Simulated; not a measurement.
# Mg-Sc-Sc-Mg stack of (100) layers: phonon-mediated transition temperature

What Tc do the phonons of Mg-Sc-Sc-Mg stack of (100) layers give, and how does it depend on μ*? The cell shown first is a relaxed one, from steps not shown here.

Program: an electronic-structure code. Level of theory: DFT PBEsol, scalar-relativistic, plane waves, PAW; PAW set soft_1. Results are calculated unless marked as measured.

### Step 1. The cell after earlier relaxation steps

The cell holds 4 atoms: 2 Mg and 2 Sc. Cell: a = 3.187 Å, b = 3.187 Å, c = 37.730 Å, α = 90.0°, β = 90.0°, γ = 90.0°. Vacuum lies along c.

### Step 2. Electron–phonon run: q 2×2×1, k 8×8×1, scattering 12×12×1

The run that gives the couplings also evaluates McMillan's and Allen and Dynes's formulas and, where asked, the Eliashberg equations, over a range of μ*.

Contents of input.yaml:

```yaml
crystal:
  lattice:
    - [3.1867580961, 0.0, 0.0]
    - [0.0, 3.1867580961, 0.0]
    - [0.0, 0.0, 37.7304621109]
  atoms:
    - { symbol: Mg, position: [0.0, 0.0, 0.1500216829] }
    - { symbol: Sc, position: [0.5, 0.5, 0.2086648112] }
    - { symbol: Sc, position: [0.0, 0.0, 0.2674817557] }
    - { symbol: Mg, position: [0.5, 0.5, 0.326124884] }
  periodic: [true, true, false]
kpoints:
  mp_grid: { grid: [8, 8, 1] }
hamiltonian:
  xc: pbesol
  pseudopotentials: { kind: paw, paw: { folder: soft_1 }, xc_functional: pbe }
scf:
  occupations: { method: methfessel_paxton, width: 0.2 }
output:
  eigenvalues: true
phonons:
  method: dfpt
  qmesh: [2, 2, 1]
  temperatures: { t_max: 1000, t_step: 50 }
  qpath:
    path: [[0.0, 0.0, 0.0], [0.0, 0.5, 0.0], [0.5, 0.5, 0.0], [0.0, 0.0, 0.0]]
    npoints: 10
  electrical_resistivity:
    mesh: [12, 12, 1]
    temperatures: [20.0, 50.0, 77.0, 100.0, 150.0, 200.0, 300.0, 400.0, 600.0, 800.0]
  superconductivity: { mesh: [12, 12, 1] }
```

Launch:

```
> dft run input.yaml --threads 4 --pin off --max-ram 12288MiB --backend cpu --events-out ev --progress --plain --runs-dir out
```

Numbers of over 12 decimals in the logs are rounded to 6 here.

Output:

```text
Warning: crystal.symmetry: narrowed to the stabiliser of the run's FFT grids — unitary ops 16 → 8. A phonons.method: dfpt run fills in the rows of the dynamical matrix that it does not solve by its symmetry operations, which is exact only for operations that map its FFT grids onto themselves: filled in by any other, the frequencies could depend on the order in which like atoms are typed, or, by more than the grids' own error, on where the crystal sits among the grids' points. Excluded: 8 operations. The run can therefore solve more perturbations, solve them on more k-points, or both, and cost more. [rest of the remark cut]
Engine: dft, aarch64-unknown-linux-gnu
Pseudopotentials: kind: paw
Pseudopotential: Mg, paw, valence charge 10, recommended cutoff 420 eV (normal), soft_1/Mg.paw
Pseudopotential: Sc, paw, valence charge 11, recommended cutoff 420 eV (normal), soft_1/Sc.paw
Functional definition: PBEsol
  exchange = pbesol_x
  correlation = pbesol_c
Crystal: 4 atoms, lattice volume = 383.169 Å³
Basis set: ecut = 420 eV, 7527 PW (Γ), exchange–correlation on 48×48×512 points (8 copies of the dense FFT grid, shifted against one another)
Bands: 26, of which v1, the nominal top of the filled ones, is band 21 counted from 1 (20 counted from 0)
Symmetry: 16 space group operations
k-points: 15 of 64 (irreducible under 8 space group operations)
Non-local potential: Mg, projectors of the file, l = 0: 3, l = 1: 2, l = 2: 1
Non-local potential: Sc, projectors of the file, l = 0: 3, l = 1: 2, l = 2: 3, l = 3: 1
PAW form: soft (Blöchl's): semilocal exchange-correlation on the pseudo side does not see the compensation charge
PAW frozen core: Mg, regenerated for the run's functional, and the local potential with it (the file was generated under x = pbe(κ = 0.804, μ = 0.219515), c = pbe(β = 0.066725))
PAW frozen core: Sc, regenerated for the run's functional, and the local potential with it (the file was generated under x = pbe(κ = 0.804, μ = 0.219515), c = pbe(β = 0.066725))
PAW one-centre angular grid: Mg, 110 points (default); XC on 64 Gauss nodes
PAW one-centre angular grid: Sc, 590 points (default); XC on 64 Gauss nodes
Initial density: superposition of atomic densities (neutral atoms: chi_scale 0, normalization atom)
Initial wavefunctions: pseudopotential atomic-orbital guess
Functional: x = pbesol(κ = 0.804, μ = 0.123457), c = pbesol(β = 0.046)
SCF iter   1: F=—  HF=-8049.227305 eV  |F-HF|=—  |Δ(HF+E_count)|=         —  Δρ=2.02e-2  dr2=3.16e1  ethr=3.10e-3  ⟨swp⟩=9.7  Hψ=2383  notcnv=0
preconditioner: auto → LDOS  [insulator: Δε(μ)=0.206 eV  Ē_g=2.961 eV  σ=0.200 eV  W_gap=0.63  n_scr=22 (ndim 8)  ℏωp=6.0 eV  f_vac=0.701  D(μ)=2.28/eV (n_scr^D=12)  ε∞_Penn≈5.1  β→1.0]
SCF iter   2: F=—  HF=-8051.615440 eV  |F-HF|=—  |Δ(HF+E_count)|=    2.39e0  S|Δr|=    0.00e0  Δρ=3.72e-2  dr2=1.95e2  ethr=3.10e-3  ⟨swp⟩=9.3  Hψ=4647  notcnv=0  recentre
automatic band count: the SCF goes on with 31 bands, as 26 were too few: they end inside the smearing window of the response
SCF iter   3: F=—  HF=-8046.824205 eV  |F-HF|=—  |Δ(HF+E_count)|=    4.79e0  S|Δr|=    0.00e0  Δρ=1.11e-2  dr2=9.93e0  ethr=3.10e-3  ⟨swp⟩=5.9  Hψ=1410  notcnv=0  defer=29
SCF iter   4: F=—  HF=-8046.162086 eV  |F-HF|=—  |Δ(HF+E_count)|=   6.62e-1  S|Δr|=    0.00e0  Δρ=5.72e-3  dr2=6.42e-1  ethr=3.10e-3  ⟨swp⟩=3.9  Hψ=912  notcnv=0  defer=45
SCF iter   5: F=—  HF=-8046.091238 eV  |F-HF|=—  |Δ(HF+E_count)|=   7.08e-2  S|Δr|=    0.00e0  Δρ=1.67e-3  dr2=9.29e-2  ethr=1.53e-3  ⟨swp⟩=2.0  Hψ=585  notcnv=0  defer=42
SCF iter   6: F=—  HF=-8046.066119 eV  |F-HF|=—  |Δ(HF+E_count)|=   2.51e-2  S|Δr|=    0.00e0  Δρ=8.50e-4  dr2=5.54e-2  ethr=2.21e-4  ⟨swp⟩=2.0  Hψ=520  notcnv=0  defer=43
SCF iter   7: F=—  HF=-8046.056804 eV  |F-HF|=—  |Δ(HF+E_count)|=   9.32e-3  S|Δr|=    0.00e0  Δρ=5.94e-4  dr2=1.86e-2  ethr=1.32e-4  ⟨swp⟩=1.8  Hψ=500  notcnv=0  defer=43
SCF iter   8: F=—  HF=-8046.051020 eV  |F-HF|=—  |Δ(HF+E_count)|=   5.78e-3  S|Δr|=    0.00e0  Δρ=2.45e-4  dr2=5.94e-3  ethr=4.42e-5  ⟨swp⟩=2.0  Hψ=532  notcnv=0  defer=43
SCF iter   9: F=—  HF=-8046.048836 eV  |F-HF|=—  |Δ(HF+E_count)|=   2.18e-3  S|Δr|=    0.00e0  Δρ=8.50e-5  dr2=1.47e-3  ethr=1.42e-5  ⟨swp⟩=2.3  Hψ=545  notcnv=0  defer=43
SCF iter  10: F=—  HF=-8046.048741 eV  |F-HF|=—  |Δ(HF+E_count)|=   9.51e-5  S|Δr|=    0.00e0  Δρ=2.29e-5  dr2=1.67e-6  ethr=3.49e-6  ⟨swp⟩=2.3  Hψ=523  notcnv=0  defer=43
[...]
SCF 1 converged in 15 iterations: F = -8046.048814 eV  dr2 = 4.01e-12
  greatest PAW one-centre occupation: 1.000 electrons in one spin orbital (limit 2), on the Mg atom at site 3 (counted from 0), in its partial waves of l = 0
phonons: the bands overlap, so this run is a metal and interpolates without the dipole-dipole term. If the crystal is really an insulator or semiconductor, its LO-TO splitting is missing
NSCF: frozen V_eff on 15 k-points
NSCF: frozen V_eff on 25 k-points
DFPT response loops at q = (0, 0, 0) (fractional): preconditioner auto → none (partly filled bands, converged f_vac=0.707); β = 0.50; Broyden in place of MSR1
NSCF: frozen V_eff on 50 k-points
DFPT response loops at q = (0, -0.5, 0) (fractional): mixed as the last ones told, above
NSCF: frozen V_eff on 50 k-points
DFPT response loops at q = (-0.5, -0.5, 0) (fractional): mixed as the last ones told, above
Bands: 31, of which v1, the nominal top of the filled ones, is band 21 counted from 1 (20 counted from 0)
k-points: 15 of 64
[...]
preconditioner: auto → LDOS  [insulator: Δε(μ)=0.207 eV  Ē_g=4.143 eV  σ=0.200 eV  W_gap=0.63  n_scr=22 (ndim 8)  ℏωp=6.0 eV  f_vac=0.701  D(μ)=2.26/eV (n_scr^D=12)  ε∞_Penn≈3.1  β→1.0]
[...]
SCF iter   6: F=—  HF=-8046.072938 eV  |F-HF|=—  |Δ(HF+E_count)|=   2.83e-2  S|Δr|=    0.00e0  Δρ=8.57e-4  dr2=6.52e-2  ethr=2.74e-4  ⟨swp⟩=2.0  Hψ=531  notcnv=0  defer=45
SCF iter   7: F=—  HF=-8046.059953 eV  |F-HF|=—  |Δ(HF+E_count)|=   1.30e-2  S|Δr|=    0.00e0  Δρ=6.26e-4  dr2=2.40e-2  ethr=1.55e-4  ⟨swp⟩=1.9  Hψ=499  notcnv=0  defer=45
SCF iter   8: F=—  HF=-8046.052141 eV  |F-HF|=—  |Δ(HF+E_count)|=   7.81e-3  S|Δr|=    0.00e0  Δρ=2.79e-4  dr2=8.36e-3  ethr=5.73e-5  ⟨swp⟩=1.9  Hψ=510  notcnv=0  defer=45
SCF iter   9: F=—  HF=-8046.048805 eV  |F-HF|=—  |Δ(HF+E_count)|=   3.34e-3  S|Δr|=    0.00e0  Δρ=7.83e-5  dr2=9.18e-4  ethr=1.99e-5  ⟨swp⟩=2.3  Hψ=501  notcnv=0  defer=45
SCF iter  10: F=—  HF=-8046.048742 eV  |F-HF|=—  |Δ(HF+E_count)|=   6.26e-5  S|Δr|=    0.00e0  Δρ=2.41e-5  dr2=1.02e-6  ethr=2.19e-6  ⟨swp⟩=2.4  Hψ=599  notcnv=0  defer=45
[...]
sheet resistance at 50 K: 10.98 Ω
  mean free path at 50 K (of a tensor half of its trace): 141 nm by what each carries, 99.1 by the Fermi surface alone
  Hall coefficient in a weak field at 50 K (along the normal): (none: it, or that of a finer mesh, parts from a neighbouring mesh's by over half of the finer one's) (as a tensor it moves by 76.3 % between the two finest meshes); by each state's relaxation time: -4.059e-10 m³/C; by a constant relaxation time: -3.105e-10 m³/C
  sheet resistance at 77 K: 38.62 Ω
  mean free path at 77 K (of a tensor half of its trace): 39.5 nm by what each carries, 28.2 by the Fermi surface alone
  Hall coefficient in a weak field at 77 K (along the normal): -3.989e-10 m³/C (as a tensor it moves by 35.4 % between the two finest meshes); by each state's relaxation time: -3.957e-10 m³/C; by a constant relaxation time: -3.101e-10 m³/C
  sheet resistance at 100 K: 68.83 Ω
  mean free path at 100 K (of a tensor half of its trace): 22.1 nm by what each carries, 15.8 by the Fermi surface alone
  Hall coefficient in a weak field at 100 K (along the normal): -4.187e-10 m³/C (as a tensor it moves by 30.3 % between the two finest meshes); by each state's relaxation time: -3.909e-10 m³/C; by a constant relaxation time: -3.097e-10 m³/C
  sheet resistance at 150 K: 136.0 Ω
  mean free path at 150 K (of a tensor half of its trace): 11.1 nm by what each carries, 7.99 by the Fermi surface alone
  Hall coefficient in a weak field at 150 K (along the normal): -4.238e-10 m³/C (as a tensor it moves by 31.0 % between the two finest meshes); by each state's relaxation time: -3.822e-10 m³/C; by a constant relaxation time: -3.090e-10 m³/C
  sheet resistance at 200 K: 199.3 Ω
  mean free path at 200 K (of a tensor half of its trace): 7.55 nm by what each carries, 5.46 by the Fermi surface alone
  Hall coefficient in a weak field at 200 K (along the normal): -4.205e-10 m³/C (as a tensor it moves by 32.8 % between the two finest meshes); by each state's relaxation time: -3.760e-10 m³/C; by a constant relaxation time: -3.083e-10 m³/C
  sheet resistance at 300 K: 316.8 Ω
  mean free path at 300 K (of a tensor half of its trace): 4.76 nm by what each carries, 3.43 by the Fermi surface alone
  Hall coefficient in a weak field at 300 K (along the normal): -4.108e-10 m³/C (as a tensor it moves by 35.2 % between the two finest meshes); by each state's relaxation time: -3.648e-10 m³/C; by a constant relaxation time: -3.075e-10 m³/C
  sheet resistance at 400 K: 427.6 Ω
  mean free path at 400 K (of a tensor half of its trace): 3.55 nm by what each carries, 2.54 by the Fermi surface alone
  Hall coefficient in a weak field at 400 K (along the normal): -4.007e-10 m³/C (as a tensor it moves by 35.8 % between the two finest meshes); by each state's relaxation time: (none: it, or that of a finer mesh, parts from a neighbouring mesh's by over half of the finer one's); by a constant relaxation time: -3.078e-10 m³/C
  sheet resistance at 600 K: 640.0 Ω
  mean free path at 600 K (of a tensor half of its trace): 2.42 nm by what each carries, 1.70 by the Fermi surface alone
  Hall coefficient in a weak field at 600 K (along the normal): -3.827e-10 m³/C (as a tensor it moves by 36.5 % between the two finest meshes); by each state's relaxation time: (none: it, or that of a finer mesh, parts from a neighbouring mesh's by over half of the finer one's); by a constant relaxation time: -3.109e-10 m³/C
  sheet resistance at 800 K: 844.5 Ω
  mean free path at 800 K (of a tensor half of its trace): 1.89 nm by what each carries, 1.29 by the Fermi surface alone
  Hall coefficient in a weak field at 800 K (along the normal): -3.656e-10 m³/C (as a tensor it moves by 38.7 % between the two finest meshes); by each state's relaxation time: (none: it, or that of a finer mesh, parts from a neighbouring mesh's by over half of the finer one's); by a constant relaxation time: -3.141e-10 m³/C
  the resistivity times a path that all electrons share, by the Fermi surface of the deck's mesh alone (half of the trace): 4.102e-15 Ω·m²
  not converged in the mesh (λ; λ_tr; the resistivity at 20 K by 22.74 %; the resistivity at 50 K by 2.56 %; the resistivity at 77 K by 3.19 %; the resistivity at 100 K by 3.79 %; the resistivity at 150 K by 4.73 %; the resistivity at 200 K by 5.48 %; the resistivity at 300 K by 6.99 %; the resistivity at 400 K by 8.23 %; the resistivity at 600 K by 9.79 %; the resistivity at 800 K by 10.91 %): between neighbouring m [...]
  vibrations of 4 cells: unjudged by the run; compare a larger repeat
  the changes of the potential over all sites missed a rigid shift's by 1.24 % (the site terms' by 0.02 %)
  between the force constants' wavevectors the phonons are obtained by Fourier interpolation alone: along a vector of fewer than three repeats the shortest translation of the supercell is 6.374 Å, and under 7.895 Å the phonon self-energy is left out by default: enlarge phonons.supercell (under dfpt, phonons.qmesh)
--- Superconductivity: potentials and phonons of a 2×2×1 supercell ---
           mesh         λ    ħω_log (meV)  μ* declared at (meV)
        12×12×1    0.4252          18.674               20.878
          6×6×1    0.4175          18.300               20.610
          3×3×1    0.2351          20.975               22.354
  λ by the species' shares of the modes' patterns: Mg 0.1790, Sc 0.2461
  with the Fermi level up to 29.0 meV (the hardest mode) off, states and modes as they are: density of states 2.1087 to 2.5715 /eV of one spin and cell, λ 0.3930 to 0.4646
  transition temperature on the deck's mesh (K), isotropic and anisotropic, restricted to the Fermi surface (FSR) and over the full bandwidth (FBW), and the last with the density of states resolved in a narrower window:
        μ*   McMillan   Allen–Dynes      iso. FSR      iso. FBW    aniso. FSR    aniso. FBW  narrow window
      0.08      1.864         1.898         1.751         1.751         1.920         1.909          1.920
      0.10      1.266         1.287         1.151         1.152         1.297         1.292          1.297
      0.12      0.801         0.813         0.705         0.707         0.826         0.825          0.826
      0.13      0.616         0.625         0.534         0.537         0.642         0.643          0.642
      0.14      0.461         0.468         0.394         0.398         0.489         0.491          0.489
      0.16      0.234         0.237         0.196         0.200         0.264         0.268          0.265
      0.20      0.033         0.034    none_found    none_found    none_found    none_found     none_found
  none_found: no transition down to 0.1 K
  isotope coefficients −∂ln Tc/∂ln M under μ* = 0.13, the force constants as they are, of the isotropic transitions restricted to the Fermi surface and over the full bandwidth: Mg 0.051 and 0.050, Sc 0.205 and 0.203
  gaps at the Fermi level over the full bandwidth under μ* = 0.1, 0.323 K: 0.100 to 0.260 meV
  gaps at the Fermi level over the full bandwidth under μ* = 0.13, 0.161 K: 0.041 to 0.133 meV
  gaps at the Fermi level over the full bandwidth under μ* = 0.16, 0.067 K: 0.012 to 0.057 meV
  not converged in the mesh (the transition temperature): between neighbouring meshes, the two finest first, λ moves by 1.81 % and 43.68 % and the anisotropic transition temperature over the full bandwidth at μ* = 0.13 by 11.78 % and (not known); converged means that the two finest part by at most 2.00 % and 5.00 %
  vibrations of 4 cells: unjudged by the run; compare a larger repeat
  the changes of the potential over all sites missed a rigid shift's by 1.24 % (the site terms' by 0.02 %)
  between the force constants' wavevectors the phonons are obtained by Fourier interpolation alone: along a vector of fewer than three repeats the shortest translation of the supercell is 6.374 Å, and under 7.895 Å the phonon self-energy is left out by default: enlarge phonons.supercell (under dfpt, phonons.qmesh)
[key lines of the parts left out:]
SCF converged after 15 iterations
Free energy (F): -8046.048814 eV
Fermi energy:    -3.199991 eV
```

Wall time 3.8 min (4 threads of Arm Neoverse V2, shared host); peak memory 3.1 GiB; 14 min of CPU time.

Numbers from this step:

```yaml
metallic_on_mesh: yes
gap_on_the_k_mesh: 0 eV
zero_point_energy: 0.1242 eV/cell
share_of_imaginary_modes_in_the_plain_interpolation_between_solved_wavevectors: 0
highest_frequency_solved_or_plainly_interpolated: 234.4 cm⁻¹
cell_height: 37.73 Å
sheet_resistance_300k: 316.8 Ω/square, mean in the plane
resistivity_at_300_k: 119.5 μΩ cm, mean of the axes, of the whole cell with its vacuum
coupling_constant_lambda: 0.4252
density_of_states_at_the_fermi_level: 2.306 states/eV a spin and cell
log_mean_phonon_energy_omega_log: 18.67 meV
transport_coupling_constant_lambda_tr: 0.4274, 0.4274, 0 (xx, yy, zz)
drude_plasma_energy: 1.971, 1.971, 0 eV (xx, yy, zz), of the whole cell with its vacuum
second_moment_phonon_energy_omega: 20.88 meV
```

An empty cell: under 1 mK by a formula, or no transition down to the floor of the Eliashberg search. Transition temperatures:

```
  μ*  McMillan Tc (K)  Allen–Dynes Tc (K)  isotropic Fermi-surface Tc (K)  isotropic full bandwidth Tc (K)  anisotropic Fermi-surface Tc (K)  anisotropic full bandwidth Tc (K)  anisotropic narrow window Tc (K)
0.08             1.86                 1.9                            1.75                             1.75                              1.92                               1.91                              1.92
 0.1             1.27                1.29                            1.15                             1.15                               1.3                               1.29                               1.3
0.12            0.801               0.813                           0.705                            0.707                             0.826                              0.825                             0.826
0.13            0.616               0.625                           0.534                            0.537                             0.642                              0.643                             0.642
0.14            0.461               0.468                           0.394                            0.398                             0.489                              0.491                             0.489
0.16            0.234               0.237                           0.196                              0.2                             0.264                              0.268                             0.265
 0.2           0.0334              0.0338                               -                                -                                 -                                  -                                 -
```

(Part 1 of 3 ends here.)

[Logs are printed without paths, hosts, clocks, repeated set-up lines and the standing remarks that a program may print on its own settings, such as how far it seeks lower states.]

[Hosts, paths, dates, database ids (printed as entryN), source tags and the programs' standing remarks are cut or masked in the printed files.]
